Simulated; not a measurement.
**Stack of 2H-HfI2 under In2SSe, shifted by two thirds of the diagonal in a perpendicular field**

Wanted: the out-of-plane response of the stack of 2H-HfI2 under In2SSe, shifted by two thirds of the diagonal. A positive field points along +c.

Calculated with an electronic-structure code; plane-wave DFT, PBE-D3(BJ), built-in PAW, in the first sound run; inputs show where later runs differ.

## Step 1: Set-up

The cell holds 7 atoms: 2 I, 1 Hf, 1 Se, 2 In and 1 S. Cell: a = 4.033 Å, b = 4.033 Å, c = 55.443 Å, α = 90.0°, β = 90.0°, γ = 120.0°. Regions: layer 1: 2H-HfI2, 3 atoms (2 I and 1 Hf); layer 2: In2SSe, 4 atoms (1 Se, 2 In and 1 S). Vacuum lies along c.

## Step 2: Relaxing the slab

The starting cell is a guess, so the in-plane lattice and the atoms are relaxed first, with the slab cut off from its images along the normal.

File input.yaml:

```yaml
crystal:
  lattice:
    - [4.03305, 0.0, 0.0]
    - [-2.016525, 3.4927237547, 0.0]
    - [0.0, 0.0, 55.4430575276]
  atoms:
    - { symbol: I, position: [0.3333333333, 0.6666666667, 0.3895889037] }
    - { symbol: Hf, position: [0.0, 0.0, 0.4255498866] }
    - { symbol: I, position: [0.3333333333, 0.6666666667, 0.4615108695] }
    - { symbol: Se, position: [0.0, 0.0, 0.5192277441] }
    - { symbol: In, position: [0.6666666667, 0.3333333333, 0.5423520653] }
    - { symbol: In, position: [0.6666666667, 0.3333333333, 0.5935757916] }
    - { symbol: S, position: [0.0, 0.0, 0.6104110963] }
  periodic: [true, true, false]
kpoints:
  mp_grid: { grid: [12, 12, 1] }
hamiltonian:
  xc: pbe
  dispersion: d3bj
scf:
  occupations: { method: fermi_dirac, width: 0.05 }
  convergence: { dr2_threshold: 1.0e-09 }
relax:
  f_tol: 0.004
  max_steps: 90
  cell: {}
output:
  write_potential: true
  write_density: true
  volumetric_format: npy
```

The run is started by

```
$ dft run input.yaml --threads 4 --pin off --max-ram 6144MiB --backend cpu --events-out ev --progress --plain --runs-dir out
```

Numbers of over 12 decimals in the logs are rounded to 6 here.

The program printed:

```text
Warning: relax.cell: scf.convergence.dr2_threshold = 1e-9 eV is looser than the 1.41484566949e-10 eV advised for a relaxation that steers and ends on the stress (1e-10 eV for each atom of the cell: 7, times the square of relax.cell.stress_2d_tol = 0.05 N/m over 22.2 Å (the atoms' height at the walk's start and 5 Å past either face), 2.248e-2 GPa, over a crystal's default 0.05). What an SCF threshold leaves in a stress goes as its square root, and in the free energy as the threshold itself, and one threshold admits the most on a small cell: [figures from the program's tests cut] Set scf.convergence.dr2_threshold to 1.41484566949e-10 eV or tighter. [rest of the remark cut]
Engine: dft, x86_64-unknown-linux-gnu
Pseudopotentials: kind: paw
Pseudopotential: I, paw, valence charge 17, recommended cutoff 420 eV (normal), I.paw
Pseudopotential: Hf, paw, valence charge 26, recommended cutoff 420 eV (normal), Hf.paw
Pseudopotential: Se, paw, valence charge 16, recommended cutoff 420 eV (normal), Se.paw
Pseudopotential: In, paw, valence charge 13, recommended cutoff 420 eV (normal), In.paw
Pseudopotential: S, paw, valence charge 6, recommended cutoff 420 eV (normal), S.paw
Functional definition: PBE
  parameter kappa = 0.804
  parameter beta = 0.066725
  exchange = pbe_x(kappa = kappa, mu = beta*pi^2/3)
  correlation = pbe_c(beta = beta)
Crystal: 7 atoms, lattice volume = 780.989 Å³
Basis set: ecut = 420 eV, 15317 PW (Γ), exchange–correlation on 54×54×750 points (8 copies of the dense FFT grid, shifted against one another)
Bands: 65, of which v1, the nominal top of the filled ones, is band 54 counted from 1 (53 counted from 0)
Symmetry: 6 space group operations
Space group: P3m1 (ITA 156), of the structure as read, at distance tolerance 9.2e-5 Å
k-points: 19 of 144 (time reversal used)
Non-local potential: I, projectors of the file, l = 0: 2, l = 1: 2, l = 2: 2, l = 3: 2
Non-local potential: Hf, projectors of the file, l = 0: 3, l = 1: 2, l = 2: 2, l = 3: 3
Non-local potential: Se, projectors of the file, l = 0: 2, l = 1: 2, l = 2: 3, l = 3: 1
Non-local potential: In, projectors of the file, l = 0: 2, l = 1: 2, l = 2: 2, l = 3: 2
Non-local potential: S, projectors of the file, l = 0: 2, l = 1: 2, l = 2: 2
PAW form: soft (Blöchl's): semilocal exchange-correlation on the pseudo side does not see the compensation charge
PAW one-centre angular grid: I, 590 points (default); XC on 64 Gauss nodes
PAW one-centre angular grid: Hf, 590 points (default); XC on 64 Gauss nodes
PAW one-centre angular grid: Se, 590 points (default); XC on 64 Gauss nodes
PAW one-centre angular grid: In, 590 points (default); XC on 64 Gauss nodes
PAW one-centre angular grid: S, 110 points (default); XC on 64 Gauss nodes
Initial density: superposition of atomic densities (neutral atoms: chi_scale 0, normalization atom), corrected by the library's trained network
Initial wavefunctions: pseudopotential atomic-orbital guess
Functional: x = pbe(κ = 0.804, μ = 0.219515), c = pbe(β = 0.066725)
SCF iter   1: F=—  HF=-48319.503159 eV  |F-HF|=—  |Δ(HF+E_count)|=         —  Δρ=1.46e-3  dr2=1.94e-1  ethr=1.77e-3  ⟨swp⟩=17.1  Hψ=7332  notcnv=0  defer=1
preconditioner: auto → LDOS  [metal: Δε(μ)=0.082 eV  Ē_g=12.536 eV  σ=0.050 eV  W_gap=0.36  n_scr=112 (ndim 8)  ℏωp=11.1 eV  f_vac=0.716  D(μ)=0.18/eV (n_scr^D=2)  β→1.0]
SCF iter   2: F=—  HF=-48319.539224 eV  |F-HF|=—  |Δ(HF+E_count)|=   3.61e-2  Δρ=1.79e-3  dr2=4.31e-1  ethr=1.80e-4  ⟨swp⟩=4.9  Hψ=2727  notcnv=0  defer=34
SCF iter   3: F=—  HF=-48319.496306 eV  |F-HF|=—  |Δ(HF+E_count)|=   4.29e-2  Δρ=4.66e-4  dr2=1.74e-2  ethr=1.80e-4  ⟨swp⟩=4.1  Hψ=1815  notcnv=0  defer=37
SCF iter   4: F=—  HF=-48319.495701 eV  |F-HF|=—  |Δ(HF+E_count)|=   6.06e-4  Δρ=1.77e-4  dr2=2.61e-3  ethr=1.61e-5  ⟨swp⟩=3.2  Hψ=2178  notcnv=0  defer=37
SCF iter   5: F=—  HF=-48319.495601 eV  |F-HF|=—  |Δ(HF+E_count)|=   9.96e-5  Δρ=8.22e-5  dr2=1.02e-4  ethr=2.42e-6  ⟨swp⟩=2.5  Hψ=1675  notcnv=0  defer=37
SCF iter   6: F=—  HF=-48319.495590 eV  |F-HF|=—  |Δ(HF+E_count)|=   1.15e-5  Δρ=3.18e-5  dr2=2.46e-5  ethr=9.46e-8  ⟨swp⟩=3.1  Hψ=2564  notcnv=0  defer=37
SCF iter   7: F=—  HF=-48319.495603 eV  |F-HF|=—  |Δ(HF+E_count)|=   1.32e-5  Δρ=1.32e-5  dr2=2.71e-6  ethr=2.28e-8  ⟨swp⟩=3.0  Hψ=2035  notcnv=0  defer=37
SCF iter   8: F=—  HF=-48319.495558 eV  |F-HF|=—  |Δ(HF+E_count)|=   4.47e-5  Δρ=6.30e-6  dr2=3.62e-7  ethr=2.51e-9  ⟨swp⟩=2.9  Hψ=2128  notcnv=0  defer=37
SCF iter   9: F=—  HF=-48319.495558 eV  |F-HF|=—  |Δ(HF+E_count)|=   2.08e-7  Δρ=2.44e-6  dr2=1.05e-7  ethr=3.35e-10  ⟨swp⟩=3.1  Hψ=2425  notcnv=0  defer=37
SCF iter  10: F=—  HF=-48319.495558 eV  |F-HF|=—  |Δ(HF+E_count)|=   2.91e-8  Δρ=8.29e-7  dr2=1.51e-8  ethr=9.75e-11  ⟨swp⟩=2.9  Hψ=2221  notcnv=0  defer=37
SCF iter  11: F=—  HF=-48319.495558 eV  |F-HF|=—  |Δ(HF+E_count)|=   1.12e-8  Δρ=3.55e-7  dr2=1.99e-9  ethr=1.40e-11  ⟨swp⟩=2.7  Hψ=1947  notcnv=0  defer=37
SCF iter  12: F=-48319.495558 eV  HF=-48319.495558 eV  |F-HF|=2.38e-9  |Δ(HF+E_count)|=   3.65e-9  Δρ=2.00e-7  dr2=9.61e-10  ethr=1.00e-12  ⟨swp⟩=11.5  Hψ=8374  notcnv=0
SCF 1 converged in 12 iterations: F = -48319.495558 eV  dr2 = 9.61e-10
  greatest PAW one-centre occupation: 1.000 electrons in one spin orbital (limit 2), on the Se atom at site 3 (counted from 0), in its partial waves of l = 2
relax step   1: F+E_penalty+E_count = -48319.49555835 eV  Δ(F+E_penalty+E_count) = +0.000e0 eV  max|allowed force component| = 1.016e0 eV/Å  Δτ_max = 0.0000 Å  P = -5.933 N/m  Ω = 780.989 Å³  fix = [c, alpha, beta]  reactions: c -0.000 N/m  (12 SCF iters, accepted)
Crystal: 7 atoms, lattice volume = 736.955 Å³
Basis set: ecut = 420 eV, 14597 PW (Γ), exchange–correlation on 54×54×750 points (8 copies of the dense FFT grid, shifted against one another)
Initial density: handed on by an earlier stage of this run
Initial wavefunctions: those handed on with the density
iter 1 solved again at ethr=6.30e-4 eV; its pass at ethr=3.10e-3 eV (dr2=6.80e-1 eV) is discarded
SCF iter   1: F=—  HF=-48320.019561 eV  |F-HF|=—  |Δ(HF+E_count)|=         —  Δρ=5.64e-3  dr2=6.96e-1  ethr=6.30e-4  ⟨swp⟩=3.4  Hψ=8151  notcnv=0
preconditioner: auto → Resta (q_TF=auto, 1.981 Å⁻¹)  ε∞=1.8  [insulator: Δε(μ)=0.364 eV  Ē_g=12.779 eV  σ=0.050 eV  W_gap=0.94  n_scr=112 (ndim 8)  ℏωp=11.4 eV  f_vac=0.717  D(μ)=0.03/eV (n_scr^D=0)  ε∞_Penn≈1.8  vacuum switching on, ρ_ref=1.2e-2 e/Å³]
SCF iter   2: F=—  HF=-48320.203882 eV  |F-HF|=—  |Δ(HF+E_count)|=   1.84e-1  Δρ=7.18e-3  dr2=2.35e1  ethr=6.30e-4  ⟨swp⟩=6.3  Hψ=3087  notcnv=0  defer=17  recentre
[...]
SCF iter  10: F=—  HF=-48319.997592 eV  |F-HF|=—  |Δ(HF+E_count)|=   1.48e-8  Δρ=1.61e-6  dr2=2.70e-8  ethr=2.47e-10  ⟨swp⟩=2.4  Hψ=1563  notcnv=0  defer=38
SCF iter  11: F=—  HF=-48319.997592 eV  |F-HF|=—  |Δ(HF+E_count)|=   1.31e-8  Δρ=6.07e-7  dr2=3.70e-9  ethr=2.50e-11  ⟨swp⟩=3.1  Hψ=2142  notcnv=0  defer=38
SCF iter  12: F=-48319.997592 eV  HF=-48319.997592 eV  |F-HF|=1.27e-9  |Δ(HF+E_count)|=   3.97e-9  Δρ=1.58e-7  dr2=4.42e-10  ethr=1.00e-12  ⟨swp⟩=12.1  Hψ=9331  notcnv=0
SCF 3 converged in 12 iterations: F = -48319.997592 eV  dr2 = 4.42e-10
relax step   3: F+E_penalty+E_count = -48319.99759214 eV  Δ(F+E_penalty+E_count) = -1.037e-1 eV  max|allowed force component| = 2.572e-1 eV/Å  Δτ_max = 0.1921 Å  P = -0.372 N/m  Ω = 708.271 Å³  energy of the carried Pulay correction = +3.297e-3 eV  fix = [c, alpha, beta]  reactions: c -0.000 N/m  (12 SCF iters, accepted)
[...]
relax step   4: F+E_penalty+E_count = -48320.01890356 eV  Δ(F+E_penalty+E_count) = -2.131e-2 eV  max|allowed force component| = 4.179e-2 eV/Å  Δτ_max = 0.1176 Å  P = -0.191 N/m  Ω = 708.636 Å³  energy of the carried Pulay correction = +3.280e-3 eV  fix = [c, alpha, beta]  reactions: c -0.000 N/m  (11 SCF iters, accepted)
[...]
relax step   5: F+E_penalty+E_count = -48320.01927223 eV  Δ(F+E_penalty+E_count) = -3.687e-4 eV  max|allowed force component| = 2.770e-2 eV/Å  Δτ_max = 0.0113 Å  P = +0.038 N/m  Ω = 706.901 Å³  energy of the carried Pulay correction = +3.362e-3 eV  fix = [c, alpha, beta]  reactions: c +0.000 N/m  (9 SCF iters, accepted)
[...]
relax step   6: F+E_penalty+E_count = -48320.01929878 eV  Δ(F+E_penalty+E_count) = -2.655e-5 eV  max|allowed force component| = 4.543e-3 eV/Å  Δτ_max = 0.0027 Å  P = +0.006 N/m  Ω = 707.087 Å³  energy of the carried Pulay correction = +3.353e-3 eV  fix = [c, alpha, beta]  reactions: c +0.000 N/m  (8 SCF iters, accepted)
[...]
relax step   7: F+E_penalty+E_count = -48320.01930059 eV  Δ(F+E_penalty+E_count) = -1.814e-6 eV  max|allowed force component| = 8.066e-4 eV/Å  Δτ_max = 0.0006 Å  P = +0.001 N/m  Ω = 707.090 Å³  energy of the carried Pulay correction = +3.353e-3 eV  fix = [c, alpha, beta]  reactions: c +0.000 N/m  (6 SCF iters, accepted)
Initial wavefunctions: pseudopotential atomic-orbital guess (no wavefunctions were taken with the density)
iter 1 solved again at ethr=5.43e-7 eV; its pass at ethr=3.10e-3 eV (dr2=5.87e-4 eV) is discarded
SCF iter   1: F=—  HF=-48320.016171 eV  |F-HF|=—  |Δ(HF+E_count)|=         —  Δρ=6.10e-5  dr2=4.35e-6  ethr=5.43e-7  ⟨swp⟩=5.7  Hψ=12297  notcnv=0
SCF iter   2: F=—  HF=-48320.016061 eV  |F-HF|=—  |Δ(HF+E_count)|=   1.10e-4  Δρ=2.95e-5  dr2=4.71e-6  ethr=4.03e-9  ⟨swp⟩=3.9  Hψ=3244  notcnv=0
SCF iter   3: F=—  HF=-48320.016056 eV  |F-HF|=—  |Δ(HF+E_count)|=   5.62e-6  Δρ=1.32e-5  dr2=2.17e-6  ethr=4.03e-9  ⟨swp⟩=3.7  Hψ=2674  notcnv=0
SCF iter   4: F=—  HF=-48320.016055 eV  |F-HF|=—  |Δ(HF+E_count)|=   1.09e-6  Δρ=4.12e-6  dr2=5.91e-7  ethr=2.01e-9  ⟨swp⟩=3.0  Hψ=2621  notcnv=0
SCF iter   5: F=—  HF=-48320.016054 eV  |F-HF|=—  |Δ(HF+E_count)|=   1.29e-7  Δρ=1.33e-6  dr2=5.04e-8  ethr=5.47e-10  ⟨swp⟩=2.5  Hψ=1673  notcnv=0
SCF iter   6: F=—  HF=-48320.016054 eV  |F-HF|=—  |Δ(HF+E_count)|=   1.87e-9  Δρ=6.57e-7  dr2=4.46e-9  ethr=4.67e-11  ⟨swp⟩=3.2  Hψ=2540  notcnv=0
SCF iter   7: F=-48320.016054 eV  HF=-48320.016054 eV  |F-HF|=5.82e-10  |Δ(HF+E_count)|=  2.11e-10  Δρ=3.19e-7  dr2=7.21e-10  ethr=1.00e-12  ⟨swp⟩=15.7  Hψ=11172  notcnv=0
SCF 8 converged in 7 iterations: F = -48320.016054 eV  dr2 = 7.21e-10
relax step   8: F+E_penalty+E_count = -48320.01605443 eV  Δ(F+E_penalty+E_count) = +3.246e-3 eV  max|allowed force component| = 1.185e-3 eV/Å  Δτ_max = 0.0000 Å  P = -0.005 N/m  Ω = 707.090 Å³  fix = [c, alpha, beta]  reactions: c -0.000 N/m  stress off target by 4.80e-3 N/m on what of the cell is left free  SCF on the basis re-selected at this cell (its energy is not comparable with the rows above)  (7 SCF iters)
basis re-selected at this cell: Δ(F+E_penalty+E_count) = +3.246e-3 eV, ΔP = -0.006 N/m vs the last step (what re-selecting the basis moved, of the pressure what is left beyond the Pulay correction that the steps carried, after the strain that the cell walked since its last selection, with what the two solves' SCF thresholds leave and, on support functions, any second-order correction that the steps lacked; it is no m [...]
WARN: The output density's exchange-correlation potential varies sharply where the density is thin. Do not read a vacuum level from v_tot or v_xc, or from such a field of the output density. On a cell that repeats whose density bears no net charge and no dipole along the vacuum's axis use v_es (v_loc + v_h of the components); under efield.dipole_correction with no amplitude use v_es + v_field, which holds any externa [...]
SCF converged after 7 iterations
Free energy (F): -48320.016054 eV
Harris-Foulkes:  -48320.016054 eV  (|F-HF|=5.82e-10)
Internal energy: -48320.012207 eV  (E = F + TS)
E sigma→0 (E₀):  -48320.014131 eV
Entropy (-TS):   -0.003848 eV (-0.550 meV/atom)
Fermi energy:    -3.711114 eV
--- Per-component energies (eV) ---
  E_band       = -2875.742503
  E_kinetic    = 1511.879725
  E_local      = -780880.248721  (includes V_loc(G=0)·N_el)
  E_nonlocal   = -1258.871501
  E_hartree    = 389228.465364
  E_xc         = -1186.836398
  E_vxc        = -906.372256  (∫ρ·V_xc dr)
  E_paw        = -27380.518833  (= ΣΔE_a)
  E_vpaw       = 200.949732  (= ΣTr[D̂ρ^β])
  E_aug_tail   = -0.000543  (compensation charges beyond the density's cutoff)
  E_ewald      = 371648.199894
  E_disp       = -2.081194  (pairwise vdW)
  E_smearing   = -0.003848  (= −TS)
  E_closure    = 0.000000  (closes the sum)
  Σ components = -48320.016054   (vs F -48320.016054, Δ=0.00e0)
--- Forces (eV/Å), atoms counted from 1 ---
  atom   1  I      0.00000000    -0.00000000    -0.00116275
  atom   2  Hf    -0.00000000     0.00000000    -0.00018114
  atom   3  I      0.00000000    -0.00000000     0.00118517
  atom   4  Se    -0.00000000     0.00000000    -0.00022774
  atom   5  In     0.00000000    -0.00000000     0.00040734
  atom   6  In     0.00000000    -0.00000000    -0.00041349
  atom   7  S     -0.00000000     0.00000000     0.00039074
  max |Σ_I F_I| component: 1.86e-6 eV/Å
--- 2D stress c σ (N/m, compression-positive) ---
       -0.004802       0.000000      -0.000000
       -0.000000      -0.004802      -0.000000
       -0.000000      -0.000000      -0.000000
  P = ½ c Tr σ = -0.0048 N/m
--- Band table (eV; the first three rows and the last of 19) ---
  k-point 0: bands = [... 50 lower, -6.0739, -5.8291, -5.8291, -4.1608, -3.6832, -2.3943, -2.3859, -2.3859, ... 7 higher]
  k-point 1: bands = [... 50 lower, -6.2566, -6.0425, -5.9206, -4.0798, -3.4862, -2.4969, -2.3760, -2.2699, ... 7 higher]
  k-point 2: bands = [... 50 lower, -6.8634, -6.1529, -6.0131, -4.1775, -3.1157, -2.5788, -2.3064, -2.2018, ... 7 higher]
  k-point 18: bands = [... 50 lower, -7.6275, -7.2951, -6.9528, -3.7137, -3.4446, -2.6641, -2.4036, -1.9504, ... 7 higher]
  the weakly bound empty levels are not read free of the cell's end (no_gap_told)
--- Relaxed structure (7 steps of the walk, 7 accepted, 1 SCFs on fresh bases) ---
  F+E_penalty+E_count = -48320.01605443 eV   max|allowed force component| = 1.185e-3 eV/Å   (the final SCF, on the basis selected at the relaxed cell)
  cell:  # Å, volume = 707.0905 Å³
    - [3.837502, 0.0, 0]
    - [-1.918751, 3.323374, 0]
    - [0, 0, 55.4430575276]
  atoms:
    - { symbol: I, position: [0.333333, 0.666667, 0.391045] }
    - { symbol: Hf, position: [-3.3623016693940996e-19, 0, 0.425359] }
    - { symbol: I, position: [0.333333, 0.666667, 0.459470] }
    - { symbol: Se, position: [-4.0014210649517346e-18, 0, 0.516957] }
    - { symbol: In, position: [0.666667, 0.333333, 0.542287] }
    - { symbol: In, position: [0.666667, 0.333333, 0.592613] }
    - { symbol: S, position: [7.180640548569395e-18, 0, 0.614486] }
```

Wall time 3 min (4 threads of Intel Xeon Platinum 8488C (Sapphire Rapids), shared host); peak memory 2 GiB; 12 min of CPU time.

Step by step:

| step | energy less that of the first step (eV) | largest force component (eV/Å) | volume (Å³) |
| --- | --- | --- | --- |
| 1 | 0.0000 | 1.0164 | 780.99 |
| 2 | -0.3983 | 0.9359 | 736.95 |
| 3 | -0.5020 | 0.2572 | 708.27 |
| 4 | -0.5233 | 0.0418 | 708.64 |
| 5 | -0.5237 | 0.0277 | 706.90 |
| 6 | -0.5237 | 0.0045 | 707.09 |
| 7 | -0.5237 | 0.0008 | 707.09 |
| 8* | -0.5205 | 0.0012 | 707.09 |

Relaxation steps marked * repeat the geometry before them on a plane-wave basis chosen anew for their cell, so energy and pressure can jump there.

Forces are held to the 6 operations that the run works with; a distortion that breaks them can't arise in this run.

| cell as run | before | after | change |
| --- | --- | --- | --- |
| a (Å) | 4.033 | 3.838 | -4.8 % |
| b (Å) | 4.033 | 3.838 | -4.8 % |

The atoms that moved most (Å, along periodic axes as changes of fractional coordinates times the final cell, across vacuum about the mean position):

| atom | dx | dy | dz | length |
| --- | --- | --- | --- | --- |
| S7 | 0.000 | 0.000 | 0.226 | 0.226 |
| Se4 | 0.000 | 0.000 | -0.126 | 0.126 |
| I3 | 0.000 | 0.000 | -0.113 | 0.113 |
| I1 | 0.000 | 0.000 | 0.081 | 0.081 |
| In6 | 0.000 | 0.000 | -0.053 | 0.053 |
| Hf2 | 0.000 | 0.000 | -0.011 | 0.011 |

This step gave:

| Item | Value |
| --- | --- |
| energy at zero smearing | -48320.0141 eV |

The lattice constant a goes from 4.033 to 3.838 Å.

[end of part 1 of 4]

[Logs are printed without paths, hosts, clocks, repeated set-up lines and the standing remarks that a program may print on its own settings, such as how far it seeks lower states.]

[Hosts, paths, dates, database ids (printed as entryN), source tags and the programs' standing remarks are cut or masked in the printed files.]

[Maps of the electrostatic potential energy from the program leave out the sawtooth potential of an applied field or a dipole correction, so their vacuum need not be flat; planar profiles and work functions include it.]
